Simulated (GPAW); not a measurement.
Computed results, one entry a study.

```
! title: Work function of 1T-PdS2 monolayer at several levels
! method: GPAW, PAW setups; slab in vacuum (and 2 further levels or steps)
! program: GPAW 26.7.0
! settings of one run: mode pw, cutoff 400 eV, PBE, k mesh (9, 9), fermi-dirac smearing, smearing width 0.05 eV, nbands 160, dipole on, probe 6.8 Å, vac 9 Å
! cost: 9 runs, 22 min in all on 1 thread of Arm Neoverse N1, shared host (the runs of this entry)
! notes: Work functions of a gapped slab move with the place of the Fermi level in the gap; over the runs without a planted fault the highest filled level on the mesh lies 6.27 (revPBE) to 6.75 eV (vdW-DF2) under the upper vacuum level. The layer’s cell and atoms come from the relaxation; spin-orbit coupling and temperature are left out.
! work function, both faces (Fermi level placed in the gap by the smearing): 5.73 eV
! ionisation energy from the upper face (highest filled level on the mesh): 6.35 eV
! electron affinity from the upper face (lowest empty Kohn-Sham level on the mesh): 5.12 eV
! dipole along the normal: -1.7e-4 e Å
CELL_PARAMETERS angstrom
3.55367 0.00000 0.00000
-1.77683 3.07757 0.00000
0.00000 0.00000 20.49150
ATOMIC_POSITIONS crystal
S 0.66667 0.33333 0.43921
Pd 0.00000 0.00000 0.50000
S 0.33333 0.66667 0.56079
```

[Logs are printed without paths, hosts, clocks, repeated set-up lines and the standing remarks that a program may print on its own settings, such as how far it seeks lower states.]

[Hosts, paths, dates, database ids (printed as entryN), source tags and the programs' standing remarks are cut or masked in the printed files.]
